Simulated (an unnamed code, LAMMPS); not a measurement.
## Finding the fault: glassy 86SiO2-5SrO-5ZnO-5MgO (mol %) (63 atoms)

Program: the unnamed code. The cell: 19 Si, 1 Sr, 1 Zn, 1 Mg and 41 O.

input.yaml reads:

```yaml
crystal:
  lattice:
    - [9.65803, 0.0, 0.0]
    - [0.0, 9.65803, 0.0]
    - [0.0, 0.0, 9.65803]
  atoms:
    - { symbol: Si, position: [0.59397, 0.17414, 0.23684] }
    - { symbol: Si, position: [0.82084, 0.76893, 0.57564] }
    - { symbol: Si, position: [0.3463, 0.01522, 0.09929] }
    - { symbol: Si, position: [0.28656, 0.51756, 0.04625] }
    - { symbol: Si, position: [0.12174, 0.25391, 0.14602] }
    - { symbol: Si, position: [0.52758, 0.3954, 0.44986] }
    - { symbol: Si, position: [0.69443, 0.6341, 0.09787] }
    - { symbol: Si, position: [0.81172, 0.32174, 0.04242] }
    - { symbol: Si, position: [0.49756, 0.03522, 0.82388] }
    - { symbol: Si, position: [0.46224, 0.36561, 0.85376] }
    - { symbol: Si, position: [0.3497, 0.9217, 0.54019] }
    - { symbol: Si, position: [0.60955, 0.63451, 0.78684] }
    - { symbol: Si, position: [0.84316, 0.03219, 0.39793] }
    - { symbol: Si, position: [0.25393, 0.38662, 0.6224] }
    - { symbol: Si, position: [0.56425, 0.70424, 0.38129] }
    - { symbol: Si, position: [0.93134, 0.85061, 0.13613] }
    - { symbol: Si, position: [0.13811, 0.16921, 0.45456] }
    - { symbol: Si, position: [0.22098, 0.74215, 0.21574] }
    [... 39 atom lines left out ...]
    - { symbol: O, position: [0.38707, 0.96946, 0.94029] }
    - { symbol: O, position: [0.90407, 0.94112, 0.27144] }
    - { symbol: O, position: [0.94542, 0.94112, 0.00439] }
    - { symbol: O, position: [0.49626, 0.2086, 0.85092] }
    - { symbol: O, position: [0.69744, 0.2271, 0.12176] }
    - { symbol: O, position: [0.95942, 0.25521, 0.11037] }
kpoints:
  mp_grid: { grid: [1, 1, 1] }
hamiltonian:
  xc: pbe
scf:
  occupations: { method: fixed }
  eigensolver:
    kind:
      support_functions: { accuracy: low, density_matrix: { truncated: {} } }
  max_iter: 75
output:
  forces: true
  eigenvalues: true
  populations: true
```

Started as:

```bash
$ dft run input.yaml --threads 4 --pin off --max-ram 8192MiB --backend cpu --events-out ev --progress --plain --runs-dir out
```

Output:

```text
Error: 2 input errors — fix all and re-run
  1. scf.eigensolver.kind.support_functions.density_matrix.truncated with output.eigenvalues: true / output.band_residual_tolerance — output.eigenvalues: true solves for levels over bands that are not computed with a truncated density matrix; leave output.eigenvalues out, or use density_matrix: full
  2. scf.eigensolver.kind.support_functions.density_matrix.truncated with output.populations / output.dos.projected / output.hubbard — populations and occupation matrices are of bands that are not computed with a truncated density matrix; use density_matrix: full
```

Run time: 0.02 s. Hardware: 4 threads of Arm Neoverse V2, shared host; peak memory 0.032 GiB.

What is at fault here, and what would mend it?

Levels asked of a truncated density matrix: support_functions.accuracy = "low" and support_functions.density_matrix.truncated = {}.

The fix is to ask for no levels or populations, or keep the full density matrix.

The program refused it before any cycle.

[Logs are printed without paths, hosts, clocks, repeated set-up lines and the standing remarks that a program may print on its own settings, such as how far it seeks lower states.]

[Hosts, paths, dates, database ids (printed as entryN), source tags and the programs' standing remarks are cut or masked in the printed files.]
